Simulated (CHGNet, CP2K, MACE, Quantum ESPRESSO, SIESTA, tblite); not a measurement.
# Counterpoise by hand: MoS2 on Au(111) (57 atoms), CP2K double zeta, PBE+D3(BJ)

The cell holds 57 atoms (36 Au, 7 Mo and 14 S). Recipe: 1 layer(s) of MoS2 at its own lattice constant on a slab of Au(111) strained in the plane by up to 4.7 % to a common cell of 61 Å^2; gaps of 2.95 Å as starting values, 15 Å of vacuum, lowest layers held; not relaxed, displaced by a Gaussian of 0.01 Å. Lattice constants are starting values near those of PBE.

Calculated with CP2K 2026.2: PBE+D3(BJ); DZVP-MOLOPT-SR, GTH-PBE potentials, 600 Ry; k-points Γ. All runs use one cell and frozen positions; the face is 61.30 Å².

```
                                              run  free energy (eV)
                                       whole cell        -49504.746
                                 lower part alone        -32587.040
                                 upper part alone        -16913.218
lower part, with the upper part's basis functions        -32587.108
upper part, with the lower part's basis functions        -16913.572
```

Task: Find the interaction energy per area with and without counterpoise, and the basis set superposition error of each part.

Worked:

Uncorrected: -49504.746 − (-32587.040) − (-16913.218) = -4.488 eV, or -73.2 meV/Å².

The added functions change the lower part by -32587.108 − (-32587.040) = -0.068 eV and the upper part by -16913.572 − (-16913.218) = -0.354 eV, both downwards, as a larger basis should.

Counterpoise: -49504.746 − (-32587.108) − (-16913.572) = -4.066 eV, or -66.3 meV/Å².

A plane-wave run of the same three cells (Quantum ESPRESSO, PBE+D3(BJ); plane waves, SSSP efficiency, 50/400 Ry; k-points Γ), whose basis doesn't follow the atoms, gives -4.202 eV, or -68.5 meV/Å². The uncorrected value lies 4.7 meV/Å² from it and the corrected one 2.2, on the other side.

Limits: the two programs also differ in potentials, and the geometry isn't a DFT minimum.

Measured cost of this study's runs, whether or not they are used above (PBE+D3(BJ), k-mesh 1×1×1), on shared hosts:

| program | run | formula | atoms | basis | hardware | runs | wall time |
| --- | --- | --- | --- | --- | --- | --- | --- |
| Quantum ESPRESSO's pw.x | SCF | Mo7Au36S14 | 57 | – | 4 MPI ranks of Arm Neoverse V2 | 1 | 8.5 min |
| Quantum ESPRESSO's pw.x | SCF | Au | 36 | – | 4 MPI ranks of Arm Neoverse V2 | 1 | 4.5 min |
| Quantum ESPRESSO's pw.x | SCF | MoS2 | 21 | – | 4 MPI ranks of Arm Neoverse V2 | 1 | 2 min |

[Logs are printed without paths, hosts, clocks, repeated set-up lines and the standing remarks that a program may print on its own settings, such as how far it seeks lower states.]

[Hosts, paths, dates, database ids (printed as entryN), source tags and the programs' standing remarks are cut or masked in the printed files.]

[This study's Quantum ESPRESSO runs used version 7.5.]
